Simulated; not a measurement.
**Stack of 2H-VSe2 under 2H-WSSe, shifted by a third of the diagonal in a perpendicular field**

What dipole does a perpendicular field induce in the stack of 2H-VSe2 under 2H-WSSe, shifted by a third of the diagonal? A positive field points along +c.

Method: plane-wave DFT, PBE+U-D3(BJ), built-in PAW.

**1. The structure**

The cell holds 6 atoms: 3 Se, 1 V, 1 W and 1 S. Cell: a = 3.290 Å, b = 3.290 Å, c = 51.397 Å, α = 90.0°, β = 90.0°, γ = 120.0°. Regions: layer 1: 2H-VSe2, 3 atoms (2 Se and 1 V); layer 2: 2H-WSSe, 3 atoms (1 Se, 1 W and 1 S). Vacuum lies along c.

**2. Relaxing the slab**

The starting cell is a guess, so the in-plane lattice and the atoms are relaxed first, with the slab cut off from its images along the normal.

The input, input.yaml:

```yaml
crystal:
  lattice:
    - [3.29, 0.0, 0.0]
    - [-1.645, 2.8492235785, 0.0]
    - [0.0, 0.0, 51.3965796963]
  atoms:
    - { symbol: Se, position: [0.3333333333, 0.6666666667, 0.4008048808] }
    - { symbol: V, position: [0.0, 0.0, 0.4347737452], spin: 1.0 }
    - { symbol: Se, position: [0.3333333333, 0.6666666667, 0.4687426096] }
    - { symbol: Se, position: [0.6666666667, 0.3333333333, 0.5290579071] }
    - { symbol: W, position: [0.3333333333, 0.6666666667, 0.5662339205] }
    - { symbol: S, position: [0.6666666667, 0.3333333333, 0.5991951192] }
  periodic: [true, true, false]
magnetization:
  spin_polarized: true
kpoints:
  mp_grid: { grid: [12, 12, 1] }
hamiltonian:
  xc: pbe
  dispersion: d3bj
  hubbard: { sites: [{ species: V, l: d, u_eff: 4.0 }] }
scf:
  occupations: { method: fermi_dirac, width: 0.05 }
  convergence: { dr2_threshold: 1.0e-09 }
relax:
  f_tol: 0.004
  max_steps: 90
  cell: {}
output:
  write_potential: true
  write_density: true
  volumetric_format: npy
```

Command:

```
> dft run input.yaml --threads 4 --pin off --max-ram 12288MiB --backend cpu --events-out ev --progress --plain --runs-dir out
```

Numbers of over 12 decimals in the logs are rounded to 6 here.

What it wrote:

```text
Warning: relax.cell: scf.convergence.dr2_threshold = 1e-9 eV is looser than the 1.4709421572e-10 eV advised for a relaxation that steers and ends on the stress (1e-10 eV for each atom of the cell: 6, times the square of relax.cell.stress_2d_tol = 0.05 N/m over 20.2 Å (the atoms' height at the walk's start and 5 Å past either face), 2.476e-2 GPa, over a crystal's default 0.05). What an SCF threshold leaves in a stress goes as its square root, and in the free energy as the threshold itself, and one threshold admits the most on a small cell: [figures from the program's tests cut] Set scf.convergence.dr2_threshold to 1.4709421572e-10 eV or tighter. [rest of the remark cut]
Se: projections on atomic orbitals take those of the free atom [Ar] 3d10 4s2 4p4, of charge +0.00 (hamiltonian.pseudopotentials.projection_atoms); the dataset's partial waves leave at most 2.3e-6 of an orbital's norm unspanned inside its sphere
V: projections on atomic orbitals take those of the free atom [Ne] 3s2 3p6 3d3 4s2, of charge +0.00 (hamiltonian.pseudopotentials.projection_atoms); the dataset's partial waves leave at most 5.8e-7 of an orbital's norm unspanned inside its sphere
W: projections on atomic orbitals take those of the free atom [Kr 4d10 4f14] 5s2 5p6 5d4 6s2, of charge +0.00 (hamiltonian.pseudopotentials.projection_atoms); the dataset's partial waves leave at most 6.5e-5 of an orbital's norm unspanned inside its sphere
S: projections on atomic orbitals take those of the free atom [Ne] 3s2 3p4, of charge +0.00 (hamiltonian.pseudopotentials.projection_atoms); the dataset's partial waves leave at most 1.6e-7 of an orbital's norm unspanned inside its sphere
Engine: dft, aarch64-unknown-linux-gnu
Pseudopotentials: kind: paw
Pseudopotential: Se, paw, valence charge 16, recommended cutoff 420 eV (normal), Se.paw
Pseudopotential: V, paw, valence charge 13, recommended cutoff 420 eV (normal), V.paw
Pseudopotential: W, paw, valence charge 14, recommended cutoff 420 eV (normal), W.paw
Pseudopotential: S, paw, valence charge 6, recommended cutoff 420 eV (normal), S.paw
Functional definition: PBE
  parameter kappa = 0.804
  parameter beta = 0.066725
  exchange = pbe_x(kappa = kappa, mu = beta*pi^2/3)
  correlation = pbe_c(beta = beta)
Crystal: 6 atoms, lattice volume = 481.789 Å³
Basis set: ecut = 420 eV, 9591 PW (Γ), exchange–correlation on 48×48×720 points (8 copies of the dense FFT grid, shifted against one another)
Bands: 50, of which v1, the nominal top of the filled ones, is band 41 counted from 1 (40 counted from 0)
Symmetry: 6 space group operations
Space group: P3m1 (ITA 156), of the structure as read, at distance tolerance 7.8e-5 Å
Magnetic group: BNS 156.49 (UNI 1279), of the structure as read, at distance tolerance 7.8e-5 Å
k-points: 19 of 144 (time reversal used)
Non-local potential: Se, projectors of the file, l = 0: 2, l = 1: 2, l = 2: 3, l = 3: 1
Non-local potential: V, projectors of the file, l = 0: 3, l = 1: 2, l = 2: 3, l = 3: 1
Non-local potential: W, projectors of the file, l = 0: 3, l = 1: 2, l = 2: 2, l = 3: 1
Non-local potential: S, projectors of the file, l = 0: 2, l = 1: 2, l = 2: 2
PAW form: soft (Blöchl's): semilocal exchange-correlation on the pseudo side does not see the compensation charge
PAW one-centre angular grid: Se, 590 points (default); XC on 64 Gauss nodes
PAW one-centre angular grid: V, 590 points (default); XC on 64 Gauss nodes
PAW one-centre angular grid: W, 590 points (default); XC on 64 Gauss nodes
PAW one-centre angular grid: S, 110 points (default); XC on 64 Gauss nodes
Starting moments: Σ|m| = 1 μB on 1 of 6 sites
Initial wavefunctions: pseudopotential atomic-orbital guess
Functional: x = pbe(κ = 0.804, μ = 0.219515), c = pbe(β = 0.066725)
SCF iter   1: F=—  HF=-30608.317864 eV  |F-HF|=—  |Δ(HF+E_count)|=         —  Δρ=1.42e-2 (↑1.01e-2 ↓1.42e-2)  dr2=3.50e0  dr2_m=6.20e-2  M=0.983 μB ∫|m|=1.609 μB  β_m=1.00  ethr=3.10e-3  ⟨swp⟩=17.3  Hψ=11352  notcnv=0
preconditioner: auto → none  [metal: Δε(μ)=0.025 eV  Ē_g=7.841 eV  σ=0.050 eV  W_gap=0.12  n_scr=32 (ndim 8)  ℏωp=10.0 eV  f_vac=0.729  D(μ)=0.55/eV (n_scr^D=6)  sad-step TF]
SCF iter   2: F=—  HF=-30608.053038 eV  |F-HF|=—  |Δ(HF+E_count)|=   2.65e-1  Δρ=1.09e-2 (↑1.09e-2 ↓6.24e-3)  dr2=2.79e0  dr2_m=1.13e-1  M=1.024 μB ∫|m|=2.187 μB  β_m=1.00  ethr=3.10e-3  ⟨swp⟩=3.1  Hψ=3704  notcnv=0  defer=50
SCF iter   3: F=—  HF=-30608.381701 eV  |F-HF|=—  |Δ(HF+E_count)|=   3.29e-1  Δρ=1.40e-2 (↑1.40e-2 ↓8.91e-3)  dr2=6.34e0  dr2_m=3.90e-2  M=1.003 μB ∫|m|=2.016 μB  β_m=0.30  ethr=3.10e-3  ⟨swp⟩=3.8  Hψ=3591  notcnv=0  defer=46
SCF iter   4: F=—  HF=-30608.012014 eV  |F-HF|=—  |Δ(HF+E_count)|=   3.70e-1  Δρ=4.47e-3 (↑3.68e-3 ↓4.47e-3)  dr2=2.19e0  dr2_m=1.05e-2  M=1.014 μB ∫|m|=2.353 μB  β_m=1.00  ethr=3.10e-3  ⟨swp⟩=3.8  Hψ=3521  notcnv=0  defer=38
SCF iter   5: F=—  HF=-30607.961240 eV  |F-HF|=—  |Δ(HF+E_count)|=   5.08e-2  Δρ=6.76e-3 (↑6.76e-3 ↓2.82e-3)  dr2=2.56e0  dr2_m=5.12e-2  M=1.146 μB ∫|m|=2.677 μB  β_m=1.00  ethr=2.70e-3  ⟨swp⟩=3.4  Hψ=3249  notcnv=0  defer=44
SCF iter   6: F=—  HF=-30608.050291 eV  |F-HF|=—  |Δ(HF+E_count)|=   8.91e-2  Δρ=3.20e-3 (↑3.20e-3 ↓2.23e-3)  dr2=1.62e0  dr2_m=3.70e-3  M=1.152 μB ∫|m|=2.763 μB  β_m=1.00  ethr=2.70e-3  ⟨swp⟩=2.8  Hψ=2933  notcnv=0  defer=55
SCF iter   7: F=—  HF=-30608.024518 eV  |F-HF|=—  |Δ(HF+E_count)|=   2.58e-2  Δρ=2.56e-3 (↑2.56e-3 ↓1.76e-3)  dr2=3.64e-1  dr2_m=3.35e-3  M=1.131 μB ∫|m|=2.874 μB  β_m=1.00  ethr=2.01e-3  ⟨swp⟩=3.0  Hψ=2945  notcnv=0  defer=35
SCF iter   8: F=—  HF=-30608.018262 eV  |F-HF|=—  |Δ(HF+E_count)|=   6.26e-3  Δρ=6.41e-4 (↑6.09e-4 ↓6.41e-4)  dr2=5.57e-2  dr2_m=3.46e-4  M=1.117 μB ∫|m|=2.924 μB  β_m=1.00  ethr=4.49e-4  ⟨swp⟩=3.1  Hψ=3180  notcnv=0  defer=37
SCF iter   9: F=—  HF=-30608.033494 eV  |F-HF|=—  |Δ(HF+E_count)|=   1.52e-2  Δρ=2.41e-3 (↑2.41e-3 ↓4.51e-4)  dr2=1.34e-1  dr2_m=8.52e-3  M=1.164 μB ∫|m|=3.066 μB  β_m=1.00  ethr=6.88e-5  ⟨swp⟩=2.9  Hψ=3195  notcnv=0  defer=38
SCF iter  10: F=—  HF=-30608.043369 eV  |F-HF|=—  |Δ(HF+E_count)|=   9.87e-3  Δρ=1.55e-3 (↑1.55e-3 ↓3.82e-4)  dr2=2.56e-2  dr2_m=2.37e-3  M=1.204 μB ∫|m|=3.126 μB  β_m=1.00  ethr=6.88e-5  ⟨swp⟩=1.8  Hψ=2424  notcnv=0  defer=38
SCF iter  11: F=—  HF=-30608.052434 eV  |F-HF|=—  |Δ(HF+E_count)|=   9.07e-3  Δρ=6.01e-4 (↑6.01e-4 ↓2.86e-4)  dr2=1.04e-2  dr2_m=5.26e-4  M=1.214 μB ∫|m|=3.168 μB  β_m=1.00  ethr=3.16e-5  ⟨swp⟩=2.6  Hψ=2860  notcnv=0  defer=38
[...]
- { symbol: Se, position: [0.666276, 0.332552, 0.530185] }
    - { symbol: W, position: [0.331657, 0.663314, 0.563161] }
    - { symbol: S, position: [0.666378, 0.332757, 0.592648] }
--- Search for a lower minimum behind the relaxation: the rows below count on from the relaxation's ---
iter 1 solved again at ethr=1.65e-7 eV; its pass at ethr=3.10e-3 eV (dr2=1.33e-4 eV) is discarded
SCF iter   1: F=—  HF=-30608.825445 eV  |F-HF|=—  |Δ(HF+E_count)|=         —  Δρ=3.82e-7 (↑3.82e-7 ↓3.24e-7)  dr2=1.35e-9  dr2_m=4.23e-11  M=1.893 μB ∫|m|=3.002 μB  β_m=0.30  ethr=1.65e-7  ⟨swp⟩=6.9  Hψ=45109  notcnv=0
eigensolver tolerance schedule: the retry pair's looser diagonalisation over-reported the residual by 98958.84 of it (diagonalisation noise at an unbounded share of the residual, at the tolerance the schedule requests for it); recorded, not acted on — ethr = c·dr2/N_el stays at c = 1.0e-1
preconditioner: auto → none  [metal: Δε(μ)=0.005 eV  Ē_g=8.376 eV  σ=0.050 eV  W_gap=0.02  n_scr=32 (ndim 8)  ℏωp=10.0 eV  f_vac=0.742  D(μ)=2.04/eV (n_scr^D=14)]
SCF iter   2: F=—  HF=-30608.825340 eV  |F-HF|=—  |Δ(HF+E_count)|=   1.05e-4  Δρ=5.13e-7 (↑5.13e-7 ↓2.17e-7)  dr2=7.57e-9  dr2_m=1.34e-10  M=1.893 μB ∫|m|=3.002 μB  β_m=0.30  ethr=1.66e-12  ⟨swp⟩=8.0  Hψ=19805  notcnv=0
SCF iter   3: F=—  HF=-30608.825340 eV  |F-HF|=—  |Δ(HF+E_count)|=  5.75e-10  Δρ=2.86e-7 (↑2.60e-7 ↓2.86e-7)  dr2=5.26e-8  dr2_m=2.56e-11  M=1.893 μB ∫|m|=3.002 μB  β_m=0.17  ethr=1.66e-12  ⟨swp⟩=2.9  Hψ=6252  notcnv=0  recentre
SCF iter   4: F=—  HF=-30608.825340 eV  |F-HF|=—  |Δ(HF+E_count)|=   1.23e-9  Δρ=1.79e-7 (↑1.79e-7 ↓1.15e-7)  dr2=2.94e-9  dr2_m=1.15e-11  M=1.893 μB ∫|m|=3.002 μB  β_m=0.13  ethr=1.66e-12  ⟨swp⟩=2.9  Hψ=5878  notcnv=0
SCF iter   5: F=-30608.825340 eV  HF=-30608.825340 eV  |F-HF|=2.15e-9  |Δ(HF+E_count)|=  3.64e-12  Δρ=1.16e-7 (↑1.16e-7 ↓8.29e-8)  dr2=1.84e-10  dr2_m=5.00e-12  M=1.893 μB ∫|m|=3.002 μB  ethr=1.23e-12  ⟨swp⟩=1.8  Hψ=10106  notcnv=0
SCF 1 converged in 5 iterations: F = -30608.825340 eV  dr2 = 1.84e-10
iter 1 solved again at ethr=1.00e-12 eV; its pass at ethr=1.23e-6 eV (dr2=1.76e-10 eV) is discarded
SCF iter   1: F=—  HF=-30608.825340 eV  |F-HF|=—  |Δ(HF+E_count)|=         —  Δρ=1.13e-7 (↑1.13e-7 ↓8.14e-8)  dr2=1.76e-10  dr2_m=4.82e-12  M=1.893 μB ∫|m|=3.002 μB  ethr=1.00e-12  ⟨swp⟩=1.8  Hψ=41386  notcnv=0
SCF iter   2: F=—  HF=-30608.825339 eV  |F-HF|=—  |Δ(HF+E_count)|=   4.20e-7  Δρ=3.45e-6 (↑3.45e-6 ↓3.04e-6)  dr2=3.39e-7  dr2_m=1.02e-8  M=1.893 μB ∫|m|=3.002 μB  ethr=1.23e-6  ⟨swp⟩=1.0  Hψ=21054  notcnv=0
SCF iter   3: F=—  HF=-30608.825340 eV  |F-HF|=—  |Δ(HF+E_count)|=   4.27e-7  Δρ=1.08e-6 (↑1.08e-6 ↓6.77e-7)  dr2=2.50e-7  dr2_m=6.15e-10  M=1.892 μB ∫|m|=3.002 μB  ethr=5.20e-10  ⟨swp⟩=1.2  Hψ=15861  notcnv=0
SCF iter   4: F=—  HF=-30608.825340 eV  |F-HF|=—  |Δ(HF+E_count)|=   4.86e-9  Δρ=1.74e-7 (↑1.74e-7 ↓1.62e-7)  dr2=6.48e-9  dr2_m=2.33e-11  M=1.893 μB ∫|m|=3.002 μB  ethr=3.13e-10  ⟨swp⟩=1.0  Hψ=15632  notcnv=0
SCF iter   5: F=—  HF=-30608.825340 eV  |F-HF|=—  |Δ(HF+E_count)|=  4.51e-10  Δρ=9.01e-8 (↑9.01e-8 ↓4.40e-8)  dr2=7.76e-10  dr2_m=4.72e-12  M=1.893 μB ∫|m|=3.002 μB  ethr=1.23e-12  ⟨swp⟩=2.0  Hψ=17634  notcnv=0
SCF iter   6: F=—  HF=-30608.825340 eV  |F-HF|=—  |Δ(HF+E_count)|=  4.87e-10  Δρ=3.47e-8 (↑3.47e-8 ↓2.67e-8)  dr2=3.98e-10  dr2_m=8.52e-13  M=1.893 μB ∫|m|=3.002 μB  ethr=1.00e-12  ⟨swp⟩=1.4  Hψ=15886  notcnv=0
SCF iter   7: F=-30608.825340 eV  HF=-30608.825340 eV  |F-HF|=7.60e-10  |Δ(HF+E_count)|=  3.31e-10  Δρ=8.50e-9 (↑8.50e-9 ↓7.81e-9)  dr2=1.51e-11  dr2_m=2.50e-14  M=1.893 μB ∫|m|=3.002 μB  ethr=1.00e-12  ⟨swp⟩=1.0  Hψ=15608  notcnv=0
a single-point calculation of the run's input, under the relaxation's own `scf.mixing.negative_modes` where the relaxation goes by `scf.lower_state_search: light` itself or types `scf.max_iter`, was made at the relaxed geometry, from the density of the relaxation's final state, in 12 SCF iterations in all. It converged +0.0 meV from the relaxation's final energy, with moments (-0.17, 2.05, -0.18, 0.00, -0.01, 0.00 Bohr magnetons, atom by atom), which does not count as lower, and the relaxation's result stands. No further magnetic order was relaxed to its end, and one can end lower (see `relax.adjacent_minimum`).
SCF converged after 21 iterations
an eigenvalue changed by more than its tolerance at an iteration that met the thresholds in force, so the SCF went on 1 time: the last check found none over its tolerance
Magnetization: 1.8925 μB (41.4463 up, 39.5537 down)
Absolute magnetization: 2.9779 μB (∫|ρ↑−ρ↓|, with the PAW one-centre terms)
Spin contamination: 0.3459 ħ² per cell (⟨S²⟩ above its minimum at these occupations)
Per-site moments (μB) at R_I (Å): [(-0.171322, 1.048671), (2.052046, 1.042607), (-0.180351, 1.042607), (-0.00483454, 1.045076), (-0.00718439, 0.997273), (-0.00123896, 0.997273)]
Free energy (F): -30608.825340 eV
Harris-Foulkes:  -30608.825340 eV  (|F-HF|=3.50e-9)
Internal energy: -30608.808848 eV  (E = F + TS)
E sigma→0 (E₀):  -30608.817094 eV
Entropy (-TS):   -0.016492 eV (-2.749 meV/atom)
Fermi energy:    -5.678226 eV
--- Per-component energies (eV) ---
  E_band       = -2787.004292
  E_kinetic    = 1248.895786
  E_local      = -586090.209089  (includes V_loc(G=0)·N_el)
  E_nonlocal   = -1799.930225
  E_hartree    = 292158.041877
  E_xc         = -807.232332
  E_vxc        = -786.226822  (∫ρ·V_xc dr)
  E_hubbard    = 2.806418  (on-site DFT+U / exact-exchange correction)
  E_vhub       = -1.825634  (the Hubbard potential's part of the band-sum identity)
  E_paw        = -16011.447473  (= ΣΔE_a)
  E_vpaw       = 326.208209  (= ΣTr[D̂ρ^β])
  E_aug_tail   = -0.001604  (compensation charges beyond the density's cutoff)
  E_ewald      = 280692.518229
  E_disp       = -2.250436  (pairwise vdW)
  E_smearing   = -0.016492  (= −TS)
  E_closure    = 0.000000  (closes the sum)
  Σ components = -30608.825340   (vs F -30608.825340, Δ=0.00e0)
--- Forces (eV/Å), atoms counted from 1 ---
  atom   1  Se     0.00000000    -0.00015123    -0.00032144
  atom   2  V      0.00000000     0.00137939     0.00054785
  atom   3  Se     0.00000000    -0.00112330    -0.00089990
  atom   4  Se    -0.00000000     0.00044502    -0.00174639
  atom   5  W      0.00000000    -0.00083180     0.00098215
  atom   6  S      0.00000000     0.00028238     0.00143742
  max |Σ_I F_I| component: 4.45e-7 eV/Å
--- 2D stress c σ (N/m, compression-positive) ---
        0.010672       0.000000      -0.000000
        0.000000       0.013173       0.000000
       -0.000000       0.000000       0.000000
  P = ½ c Tr σ = 0.0119 N/m
--- Band table (eV; the first three rows and the last of 86) ---
  k-point 0 ↑: bands = [... 37 lower, -6.4873, -6.1350, -6.0841, -5.5808, -3.1847, -3.0311, -3.0043, -2.9119, ... 5 higher]
  k-point 1 ↑: bands = [... 37 lower, -6.4438, -6.2096, -6.1476, -5.6721, -3.7216, -3.1948, -3.0650, -3.0289, ... 5 higher]
  k-point 2 ↑: bands = [... 37 lower, -6.5308, -6.3570, -6.3171, -6.0095, -4.7101, -3.7644, -3.2980, -3.2911, ... 5 higher]
  k-point 42 ↓: bands = [... 37 lower, -7.6101, -6.7492, -6.2802, -3.6593, -3.1765, -2.9862, -2.4919, -1.9239, ... 5 higher]
  the weakly bound empty levels are not read free of the cell's end (hubbard_term)
--- Relaxed structure (15 steps of the walk, 12 accepted, 2 SCFs on fresh bases) ---
  F+E_penalty+E_count = -30608.82533961 eV   max|allowed force component| = 1.746e-3 eV/Å   (the final SCF, on the basis selected at the relaxed cell)
  cell:  # Å, volume = 479.7731 Å³
    - [3.317493, 0, 0]
    - [-1.658746, 2.813790, 0]
    - [0, 0, 51.3965796963]
  atoms:
    - { symbol: Se, position: [0.333198, 0.666396, 0.404070] }
    - { symbol: V, position: [0.00239698, 0.00479396, 0.437755] }
    - { symbol: Se, position: [0.333427, 0.666854, 0.470991] }
    - { symbol: Se, position: [0.666276, 0.332552, 0.530185] }
    - { symbol: W, position: [0.331657, 0.663314, 0.563161] }
    - { symbol: S, position: [0.666378, 0.332757, 0.592648] }
```

It took 59 min on 4 threads of Arm Neoverse V1, shared host; peak memory 6.8 GiB.

Step by step:

```csv
step,energy less that of the first step (eV),largest force component (eV/Å),volume (Å³)
1,0.0000,2.7572,481.79
2,-0.5957,0.6554,478.74
3,-0.6472,0.2346,479.70
4,-0.6378,0.5624,482.92
5,-0.6585,0.0429,481.33
6,-0.6588,0.0120,482.09
7,-0.6589,0.0024,481.97
8*,-0.6589,0.0024,481.97
9,-0.6715,0.2103,481.97
10,-0.6868,0.2255,481.34
11,-0.6049,0.8307,483.57
12,-0.7029,0.1489,481.82
13,-0.7016,0.1839,479.66
14,-0.7056,0.0281,480.61
15,-0.7059,0.0078,479.73
16,-0.7059,0.0017,479.77
17*,-0.7059,0.0017,479.77
17*,-0.7059,0.0017,479.77
```

Relaxation steps marked * repeat the geometry before them on a plane-wave basis chosen anew for their cell, so energy and pressure can jump there. Relaxation steps 4, 11, 13 were tried and not accepted.

```
cell as run  before   after  change
      a (Å)   3.290   3.317  +0.8 %
      b (Å)   3.290   3.266  -0.7 %
      γ (°)  120.00  120.52  +0.4 %
```

The atoms that moved most (Å, along periodic axes as changes of fractional coordinates times the final cell, across vacuum about the mean position):

| atom | dx | dy | dz | length |
| --- | --- | --- | --- | --- |
| S6 | 0.000 | -0.002 | -0.337 | 0.337 |
| Se1 | 0.000 | -0.001 | 0.168 | 0.168 |
| W5 | 0.000 | -0.009 | -0.158 | 0.158 |
| V2 | 0.000 | 0.013 | 0.153 | 0.154 |
| Se3 | 0.000 | 0.001 | 0.116 | 0.116 |
| Se4 | 0.000 | -0.002 | 0.058 | 0.058 |

Final coordinates:

```xyz
6
Lattice="3.3175 0.0000 0.0000 -1.6587 2.8138 0.0000 0.0000 0.0000 51.3966" Properties=species:S:1:pos:R:3
Se    0.0000    1.8751   20.7678
V     0.0000    0.0135   22.4991
Se    0.0000    1.8764   24.2073
Se    1.6587    0.9357   27.2497
W     0.0000    1.8664   28.9446
S     1.6587    0.9363   30.4601
```

This step gave:

```yaml
energy_at_zero_smearing: -30608.8171 eV
total_moment: 1.893 μB
site_moments: -0.1713, 2.052, -0.1804, -0.004835, -0.007184, -0.001239 μB
```

Site moment by atom:

| atom | site moment (μB) |
| --- | --- |
| Se1 | -0.17 |
| V2 | 2.05 |
| Se3 | -0.18 |
| Se4 | 0.00 |
| W5 | -0.01 |
| S6 | 0.00 |

The lattice constant a goes from 3.290 to 3.317 Å.

(Part 1 of 6 ends here.)

[Logs are printed without paths, hosts, clocks, repeated set-up lines and the standing remarks that a program may print on its own settings, such as how far it seeks lower states.]

[Hosts, paths, dates, database ids (printed as entryN), source tags and the programs' standing remarks are cut or masked in the printed files.]

[Maps of the electrostatic potential energy from the program leave out the sawtooth potential of an applied field or a dipole correction, so their vacuum need not be flat; planar profiles and work functions include it.]
